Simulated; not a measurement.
# CaO in YN: predicting the transmission of holes through a thicker layer

How it was computed: unnamed code, plane waves with PAW datasets, r2SCAN. A layer of CaO (rock salt 001) is set into YN (rock salt 001), which serves as both leads, on a net of side 3.415 Å (strains of −1.6 and 0.0 % against typed lattice constants near PBE's; against this functional's own they differ, even in sign), with spacings from relaxations of each crystal; the joins are as laid, not relaxed. T is the transmission of one spin for holes 0.15 eV into the lead's valence band (from the first grid energy with a channel), at the zone centre across the current, summed over the channels open there; d is the cell's length less the lead's stretch. The valence offset, layer less lead, is −1.99 eV between the band edges, whatever their valley.

What is known so far:

```
stack (planes)  d (Å)        T
  YN 8 / CaO 1   2.43     1.54
  YN 8 / CaO 2   4.82    0.102
  YN 8 / CaO 4   9.59  1.91e−3
```

Q: A further stack, YN 8 / CaO 5, has d = 11.98 Å. Fit T ∝ exp(−βd) to the rows shown and predict its T.

Working: Take y = ln T: 0.43, −2.29 and −6.26. The means are d = 5.61 Å and y = −2.70; Σ(Δd Δy) = −24.45 and Σ(Δd)² = 26.58, so the slope is −0.920 Å⁻¹ (β = 0.920 Å⁻¹). At d = 11.98 Å, y = −2.70 − 0.920 × 6.37 = −8.56, or T = 1.91e−4.

**The withheld run.** The run gave T = 3.94e−4. The prediction is 0.486 times that, too low by a factor of 2.1. Step by step the slopes are 1.14, 0.83 and 0.66 Å⁻¹, falling with thickness. How much of this is a real bend and how much error of the rows wasn't traced.

**Limits.** The energy is tied to a grid of 0.05 eV, and to each cell's own Fermi level, so its depth in the band drifts by up to a step between stacks, which bends ln T. Semilocal functionals make gaps too small, often by an eV or more, which enters masses, offsets and β. No spin-orbit coupling. Series are chosen for lead steps under 40 meV (30 for wells), a barrier that blocks and a steady trend in the rows shown; the data set holds 236 series of this kind, and not all pass.

Wall times in the study that this comes from, which may hold more runs than are used here (r2SCAN), all on 4 threads of Arm Neoverse V2, shared host:

| run | formula | atoms | k-mesh | cutoff | runs | wall time |
| --- | --- | --- | --- | --- | --- | --- |
| cell relaxation | CaO | 4 | 8×8×6 | 500 eV | 1 | 6.8 s |
| SCF and bands | CaO | 4 | 8×8×6 | 500 eV | 1 | 4.4 s |
| cell relaxation | YN | 4 | 8×8×6 | 500 eV | 1 | 9.6 s |
| SCF and bands | YN | 4 | 8×8×6 | 500 eV | 1 | 4.7 s |
| SCF and transmission | CaY8N8O | 18 | 8×8×1 | 500 eV | 1 | 30 s |
| SCF and transmission | CaY4N4O | 20 | 8×8×1 | 500 eV | 1 | 28 s |
| SCF and transmission | CaY2N2O | 24 | 8×8×1 | 500 eV | 1 | 38 s |
| SCF, transmission and DOS | Ca5Y8N8O5 | 26 | 8×8×1 | 500 eV | 2 | 48 to 60 s each |
| align-bands (post-processing) | Ca5Y8N8O5 | 26 | – | – | 1 | 0.08 s |
| relaxation of atoms | Ca5Y8N8O5 | 26 | 8×8×1 | 500 eV | 1 | 1.8 min |

[Logs are printed without paths, hosts, clocks, repeated set-up lines and the standing remarks that a program may print on its own settings, such as how far it seeks lower states.]
